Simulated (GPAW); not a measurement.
## Dielectric function and optical constants of GaP

Aim: the dielectric function of GaP, and the optical constants that follow from it.

Main program and level: GPAW 26.7.0; DFT, PBE, plane-wave PAW (GPAW data sets), scalar-relativistic, RPA, optical limit.

**1. The starting structure**

The structure is cubic, space group F-43m (No. 216). The conventional cell has a = 5.451 Å, b = 5.451 Å, c = 5.451 Å, α = 90.00°, β = 90.00°, γ = 90.00°. Ga has 4 P at 2.36 Å nearest. Nearest to P lie 4 Ga at 2.36 Å. Farther neighbours are not listed.

Structure file:

```
Ga P
1.0
     0.00000    2.72525    2.72525
     2.72525    0.00000    2.72525
     2.72525    2.72525    0.00000
Ga P
1 1
Direct
  0.00000 0.00000 0.00000
  0.75000 0.75000 0.75000
```

**2. Ground state**

First the ground state: is it a metal or has it a gap?

This step: DFT, PBE, plane-wave PAW (GPAW data sets), scalar-relativistic, ground state (GPAW 26.7.0).

Input file gs.py:

```python
from ase import Atoms
from ase.dft.bandgap import bandgap
from gpaw import GPAW, PW, FermiDirac

atoms = Atoms(['Ga', 'P'],
              cell=[[0.000000000000, 2.725250000000, 2.725250000000],
                    [2.725250000000, 0.000000000000, 2.725250000000],
                    [2.725250000000, 2.725250000000, 0.000000000000]],
              scaled_positions=[[0.000000000000, 0.000000000000, 0.000000000000],
                                [0.750000000000, 0.750000000000, 0.750000000000]],
              pbc=[True, True, True])
atoms.calc = GPAW(mode=PW(500), xc='PBE', kpts={'size': (8, 8, 8), 'gamma': True},
                  occupations=FermiDirac(0.05), maxiter=150, txt='gs.txt')
print('energy (eV)', atoms.get_potential_energy())
print('Fermi level (eV)', atoms.calc.get_fermi_level())
print('valence electrons', atoms.calc.get_number_of_electrons())
print('gap (eV)', bandgap(atoms.calc, output=None)[0])
print('direct gap (eV)', bandgap(atoms.calc, direct=True, output=None)[0])
atoms.calc.write('gs.gpw')
```

Command:

```console
$ OMP_NUM_THREADS=1 python gs.py
```

Numbers of over 12 decimals in the logs are rounded to 6 here.

The log of the run:

```text
__  _  _
 | _ |_)|_||  |
 |__||  | ||/\| - 26.7.0

Versions:
  Python: 3.12.14
  ASE:    3.29.0
  Numpy:  2.5.5
  Scipy:  1.18.1
  Libxc:  7.0.0

Input parameters:
  mode=PW(ecut=500.0),
  kpts=MonkhorstPack(size=(8, 8, 8), gamma=True),
  maxiter=150,
  occupations=Occupations(name='fermi-dirac', width=0.05, fixmagmom=False),
  xc=XC(name='PBE')

Diagonalizing LCAO Hamiltonian
Converting LCAO to pw mode

                    P

       Ga

Atoms  # Å, Bohr magnetons
|   | symbol |        x |        y |        z |    initial magnetic moments |
| 0 |     Ga | 0.000000 | 0.000000 | 0.000000 | ( 0.0000,  0.0000,  0.0000) |
| 1 |      P | 4.087875 | 4.087875 | 4.087875 | ( 0.0000,  0.0000,  0.0000) |

Unit cell  # Å
| periodic |        x |        y |        z |  lengths |    angles |
|      yes | 0.000000 | 2.725250 | 2.725250 | 3.854086 | 60.000000 |
|      yes | 2.725250 | 0.000000 | 2.725250 | 3.854086 | 60.000000 |
|      yes | 2.725250 | 2.725250 | 0.000000 | 3.854086 | 60.000000 |

Number of symmetries: 24
Symmetry operations  # r_c * U_cc + t_c -> r_c
|    | kind |            matrix            |
|  0 |  E   |  1, 0, 0,  0, 1, 0,  0, 0, 1 |
|  1 |  σ   |  1, 0, 0,  0, 0, 1,  0, 1, 0 |
|  2 |  σ   |  1, 0,-1,  0, 1,-1,  0, 0,-1 |
|  3 |  C3  |  1, 0,-1,  0, 0,-1,  0, 1,-1 |
|  4 |  C3  |  1,-1, 0,  0,-1, 1,  0,-1, 0 |
|  5 |  σ   |  1,-1, 0,  0,-1, 0,  0,-1, 1 |
|  6 |  σ   |  0, 1, 0,  1, 0, 0,  0, 0, 1 |
|  7 |  C3  |  0, 1, 0,  0, 0, 1,  1, 0, 0 |
|  8 |  C2  |  0, 1,-1,  1, 0,-1,  0, 0,-1 |
|  9 |  S4  |  0, 1,-1,  0, 0,-1,  1, 0,-1 |
| 10 |  C3  |  0, 0, 1,  1, 0, 0,  0, 1, 0 |
| 11 |  σ   |  0, 0, 1,  0, 1, 0,  1, 0, 0 |
| 12 |  S4  |  0, 0,-1,  1, 0,-1,  0, 1,-1 |
| 13 |  C3  |  0, 0,-1,  0, 1,-1,  1, 0,-1 |
| 14 |  S4  |  0,-1, 1,  1,-1, 0,  0,-1, 0 |
| 15 |  C2  |  0,-1, 1,  0,-1, 0,  1,-1, 0 |
| 16 |  C3  |  0,-1, 0,  1,-1, 0,  0,-1, 1 |
| 17 |  S4  |  0,-1, 0,  0,-1, 1,  1,-1, 0 |
| 18 |  S4  | -1, 1, 0, -1, 0, 1, -1, 0, 0 |
| 19 |  C3  | -1, 1, 0, -1, 0, 0, -1, 0, 1 |
| 20 |  C3  | -1, 0, 1, -1, 1, 0, -1, 0, 0 |
| 21 |  S4  | -1, 0, 1, -1, 0, 0, -1, 1, 0 |
| 22 |  σ   | -1, 0, 0, -1, 1, 0, -1, 0, 1 |
| 23 |  C2  | -1, 0, 0, -1, 0, 1, -1, 1, 0 |

BZ-sampling:
  Number of BZ points: 512
  Number of IBZ points: 29

  Monkhorst-Pack size: [8, 8, 8]
  Monkhorst-Pack shift: [0.0625, 0.0625, 0.0625]

K-points  # in reciprocal-cell coordinates
|     |                                coordinates |     weight |
|   0 | (  0.00000000,   0.00000000,   0.00000000) | 0.00195312 |
|   1 | (  0.12500000,   0.12500000,   0.00000000) | 0.01171875 |
|   2 | (  0.12500000,   0.12500000,   0.12500000) | 0.01562500 |
|   3 | (  0.25000000,   0.12500000,   0.12500000) | 0.02343750 |
|   4 | (  0.25000000,   0.25000000,   0.00000000) | 0.01171875 |
|   5 | (  0.25000000,   0.25000000,   0.12500000) | 0.04687500 |
|   6 | (  0.25000000,   0.25000000,   0.25000000) | 0.01562500 |
|   7 | (  0.37500000,   0.25000000,  -0.37500000) | 0.04687500 |
|   8 | (  0.37500000,   0.25000000,   0.12500000) | 0.04687500 |
|   9 | (  0.37500000,   0.25000000,   0.25000000) | 0.04687500 |
| ... |                                            |            |
|  28 | (  0.50000000,   0.50000000,   0.50000000) | 0.00781250 |

Plane wave coefficients: 1056
Cutoff: 500.0 eV

Spin-components: 1 (collinear spins)
Bands:           8
Projectors:      10
Spin-degeneracy: 2
Datatype:        complex128

Parallelization:
  kpt:    1
  domain: 1
  band:   1

Density:
  Valence electrons: 8.0
  Components: 1
  Grid points: [20 20 20]
  Charge: 0.0  # |e|

Potential:
  Grid points: [20 20 20]

species:
  Ga:
    name:    Gallium
    id:
    Z:       31.0
    valence: 3
    core:    28
    charge:  0.0  # [|e|]
    compensation charges:
      type: gauss
      rc: 0.37  # [Å]
      lmax: 2
    cutoffs:
      filter: 2.06  # [Å]
      core: 4.17  # [Å]
    projectors
    | kind |    occ | energy [eV] | rcut [Å] |
    |   4s |  2.000 |      -8.945 |    1.164 |
    |   4p |  1.000 |      -2.580 |    1.164 |
    |    s |        |      18.266 |    1.164 |
    |    p |        |      24.631 |    1.164 |
    |    d |        |       0.000 |    1.164 |

    Using partial waves for Ga as LCAO basis

  P:
    name:    Phosphorus
    id:
    Z:       15.0
    valence: 5
    core:    10
    charge:  0.0  # [|e|]
    compensation charges:
      type: gauss
      rc: 0.30  # [Å]
      lmax: 2
    cutoffs:
      filter: 1.69  # [Å]
      core: 1.81  # [Å]
    projectors
    | kind |    occ | energy [eV] | rcut [Å] |
    |   3s |  2.000 |     -13.968 |    0.953 |
    |   3p |  3.000 |      -5.506 |    0.953 |
    |    s |        |      13.244 |    0.953 |
    |    p |        |      21.705 |    0.953 |
    |    d |        |       0.000 |    0.953 |

    Using partial waves for P as LCAO basis

Reference energy: -62187.585188  # eV

eigensolver:
  PPCG
  Converge bands: occupied
  niter=2

density mixing:
  MSR1-Mixer
  Pratt-step length: 0.05
  Maximum mixing coefficient: 0.75
  Old densities: 10
  SVD Regularization: 0.005
  Good broyden scale: 1.0
  Trust region scale: 1.0
  Backstep threshold: 4.0
  History deletion threshold: 6.0
  Fourier metric: weight=20.0, sigma=0.015

occupation numbers:
  Fermi-Dirac:
    width: 0.0500  # eV

poisson solver:
  ecut: 4000.0  # eV

xc functional:
  name: PBE with 2 nearest neighbor stencil

convergence criteria:
- Maximum [total energy] change in last 3 cyles: 0.0005 eV / valence electron
- Maximum integral of absolute [dens]ity change: 0.0001 electrons / valence electron
- Maximum integral of absolute [eigenst]ate change: 4e-08 eV^2 / valence electron
maximum number of iterations: 150

SCF iterations
|iter     |      energy | eigst |  dens |
|iter:   1||   -9.216966 | -0.28 |       |
|iter:   2||   -9.183674 | -2.23 | -0.83 |
|iter:   3||   -9.035288 | -1.74 | -0.87 |
|iter:   4||   -9.036323 | -3.18 | -1.50 |
|iter:   5||   -9.036636c| -4.24 | -2.04 |
|iter:   6||   -9.036681c| -5.51 | -2.76 |
|iter:   7||   -9.036681c| -6.92 | -3.81 |
|iter:   8||   -9.036681c| -7.93c| -4.41c|

Converged in 8 steps
SCF loop duration: 2.996 s (0.375 s/step)
Energy contributions relative to reference atoms: (reference = -62187.585188)

Energy contributions:
  Kinetic:          24.597554
  Coulomb:         -21.590421
  Zero:              0.014487
  External:          0.000000
  Xc:              -12.058301
  Entropy:          -0.000000
  Spinorbit:         0.000000
  ----------------------------
  Free energy:      -9.036681
  Extrapolated:     -9.036681

dipole moment: (-10.816166, -10.816166, -10.816166)  # |e|*Ang

Fermi level: 5.757
Eigenvalues  # (at kpt = [0.000, 0.000, 0.000])
| band index |      eig [eV] | occ [0-2] |
|          0 |        -7.509 |     2.000 |
|          1 |         4.954 |     2.000 |
|          2 |         4.954 |     2.000 |
|          3 |         4.954 |     2.000 |
|          4 |         6.849 |     0.000 |
|          5 |         8.886 |     0.000 |
|          6 |         8.886 |     0.000 |
|          7 |         8.886 |     0.000 |

Gap: 1.668 eV
Transition (v -> c):
  (s=0, k=0, n=3, [0.00, 0.00, 0.00]) -> (s=0, k=24, n=4, [0.50, 0.50, 0.00])
Direct/indirect transitions are different
Direct gap: 1.895 eV
Transition at: (s=0, k=0, n=3, [0.00, 0.00, 0.00])

--- standard output ---
energy (eV) -9.036681
Fermi level (eV) 5.756805
valence electrons 8.0
gap (eV) 1.668463
direct gap (eV) 1.894929
```

It took 4.3 s on 1 thread of Arm Neoverse V1, shared host; peak memory 0.13 GiB.

Read-outs, printed or worked out from the files:

- energy: -9.037 eV
- Fermi energy: 5.757 eV
- gap on the k-mesh: 1.668 eV
- direct gap on the mesh: 1.895 eV
- electrons: 8

There is a gap, 1.67 eV on this mesh (points off the mesh can give less), so no carriers' term is needed.

**3. Bands for the response**

The response needs many more empty bands than the density does.

This step: DFT, PBE, plane-wave PAW (GPAW data sets), scalar-relativistic, bands at fixed density (GPAW 26.7.0).

Input file nscf.py:

```python
from ase.dft.bandgap import bandgap
from gpaw import GPAW, FermiDirac

calc = GPAW('gs.gpw').fixed_density(kpts={'size': (15, 15, 15), 'gamma': True}, nbands=46, convergence={'bands': 40},
                                    occupations=FermiDirac(0.001), txt='nscf.txt')
print('gap (eV)', bandgap(calc, output=None)[0])
print('direct gap (eV)', bandgap(calc, direct=True, output=None)[0])
print('top band over the Fermi level (eV)', min(calc.get_eigenvalues(kpt=k)[39] for k in range(len(calc.get_ibz_k_points()))) - calc.get_fermi_level())
calc.write('full.gpw', mode='all')
```

Command:

```console
$ OMP_NUM_THREADS=1 python nscf.py
```

The log of the run:

```text
Diagonalizing LCAO Hamiltonian
Converting LCAO to pw mode
convergence criteria:
- Maximum integral of absolute [eigenst]ate change: 4e-08 eV^2 / valence electron
maximum number of iterations: 150

SCF iterations
|iter     |      energy | eigst |  dens |
|iter:   1||             | +4.11 |       |
|iter:   2||             | +2.74 |       |
|iter:   3||             | +1.71 |       |
|iter:   4||             | +0.48 |       |
|iter:   5||             | -0.65 |       |
|iter:   6||             | -1.66 |       |
|iter:   7||             | -2.59 |       |
|iter:   8||             | -3.44 |       |
|iter:   9||             | -4.23 |       |
|iter:  10||             | -4.90 |       |
|iter:  11||             | -5.50 |       |
|iter:  12||             | -6.01 |       |
|iter:  13||             | -6.52 |       |
|iter:  14||             | -6.97 |       |
|iter:  15||             | -7.43c|       |
SCF steps: 15
  __  _  _
 | _ |_)|_||  |
 |__||  | ||/\| - 26.7.0

Versions:
  Python: 3.12.14
  ASE:    3.29.0
  Numpy:  2.5.5
  Scipy:  1.18.1
  Libxc:  7.0.0

Input parameters:
  mode=PW(ecut=500.0),
  convergence={'bands': 40},
  gpts=array([20, 20, 20]),
  kpts=MonkhorstPack(size=(15, 15, 15), gamma=True),
  maxiter=150,
  nbands=46,
  occupations=Occupations(name='fermi-dirac', width=0.001, fixmagmom=False),
  parallel={},
  xc=XC(name='PBE')

--- standard output ---
gap (eV) 1.629877
direct gap (eV) 1.894929
top band over the Fermi level (eV) 41.563524
```

Elapsed: 1.8 min, on 1 thread; peak memory 0.25 GiB.

Read-outs, printed or worked out from the files:

```
gap on the k-mesh : 1.630 eV
```

**4. Dielectric function, RPA**

Transitions between filled and empty bands, summed over the zone, give the optical response, so mesh, band count and broadening shape it.

The induced potential is part of this response.

This step: DFT, PBE, plane-wave PAW (GPAW data sets), scalar-relativistic, RPA, optical limit (GPAW 26.7.0).

Input file df.py:

```python
from gpaw.response.df import DielectricFunction

df = DielectricFunction('full.gpw', frequencies={'type': 'nonlinear', 'domega0': 0.03, 'omega2': 8},
                        ecut=60,
                        eta=0.2,
                        nbands=40,
                        txt='df.txt')
for direction in ['x']:
    df.get_dielectric_function(xc='RPA', direction=direction, filename=f'df_{direction}.csv')
```

Command:

```console
$ OMP_NUM_THREADS=1 python df.py
```

The log of the run:

```text
Using integrator: PointIntegrator
NonLinearFrequencyDescriptor(from 0.000 to 58.017 eV, 484 points)
Nonperiodic BCs:  [False False False]
Using integrator: PointIntegrator
NonLinearFrequencyDescriptor(from 0.000 to 58.017 eV, 484 points)
Nonperiodic BCs:  [False False False]

Calculating chi0 body with:
    Ground state adapter containing:
    Number of spins: 1
    Number of kpoints: 3375
    Number of irreducible kpoints: 120
    Number of completely occupied states: 4
    Number of partially occupied states: 4

    Linear response parametrization:
    q_c: [0.0, 0.0, 0.0]
    Number of frequency points: 484
    Planewave cutoff: 60.0
    Number of bands: 40
    Number of planewaves: 51
    Broadening (eta): 0.2

Integrating chi0 body.

Symmetries of q_c:
    Direct symmetries (Uq -> q): 24
    Indirect symmetries (TUq -> q): 24
In total 48 allowed symmetries.

120 groups of equivalent kpoints. 96.444444% reduction.

Integral kind: spectral function

Calculating chi0 optical extensions with:
    Ground state adapter containing:
    Number of spins: 1
    Number of kpoints: 3375
    Number of irreducible kpoints: 120
    Number of completely occupied states: 4
    Number of partially occupied states: 4

    Linear response parametrization:
    Number of frequency points: 484
    Planewave cutoff: 60.0
    Number of bands: 40
    Number of planewaves: 51
    Broadening (eta): 0.2
Integrating chi0 head and wings.

Symmetries of q_c:
    Direct symmetries (Uq -> q): 24
    Indirect symmetries (TUq -> q): 24
In total 48 allowed symmetries.

120 groups of equivalent kpoints. 96.444444% reduction.

Integral kind: spectral function wings
```

The job ended after 8.4 s (1 thread; peak memory 0.26 GiB).

Read-outs, printed or worked out from the files:

```
electronic dielectric constant ε∞, mean over x, y and z (by symmetry where fewer were run) : 9.436
main peak of Im epsilon, first axis                                                        : 4.540 eV
centre of weight of the strongest loss peak in the window                                  : 17.23 eV
```

Some rows of df_x.csv (energy; Re and Im without local fields; Re and Im with them):

```text
0.000000, 10.516437, 0.000000, 9.435624, -0.000000
0.619237, 10.735832, 0.148480, 9.627840, 0.130212
1.279498, 11.565552, 0.394075, 10.357109, 0.348014
1.984998, 13.541320, 1.266036, 12.078153, 1.148306
2.740552, 17.353299, 6.603915, 15.355671, 5.904832
3.551683, 13.970823, 12.032608, 11.745523, 10.502017
4.424758, 7.771324, 23.467674, 8.317564, 18.381389
5.367152, -4.550750, 10.881779, -3.842193, 9.862515
6.387465, -6.524609, 7.952000, -4.723327, 7.921168
7.495775, -3.926628, 3.850189, -3.126420, 3.784505
8.703980, -2.678495, 2.726117, -1.914172, 2.556243
10.026223, -1.936373, 1.536365, -1.471983, 1.617268
11.479449, -1.363659, 0.799262, -1.141093, 0.986483
13.084136, -0.786928, 0.482849, -0.624825, 0.600644
14.865263, -0.363949, 0.299881, -0.239076, 0.411037
16.853625, -0.060460, 0.188683, 0.048346, 0.336443
19.087623, 0.204519, 0.089061, 0.192922, 0.190850
21.615770, 0.396339, 0.064847, 0.407918, 0.120396
24.500258, 0.535431, 0.044419, 0.528659, 0.089280
27.822136, 0.645452, 0.028861, 0.633778, 0.062164
31.689054, 0.730593, 0.018765, 0.720703, 0.034727
```

[end of part 1 of 2]

[Machine, clock and banner lines and Python warnings are left out of the logs.]

[Logs are printed without paths, hosts, clocks, repeated set-up lines and the standing remarks that a program may print on its own settings, such as how far it seeks lower states.]

[Hosts, paths, dates, database ids (printed as entryN), source tags and the programs' standing remarks are cut or masked in the printed files.]
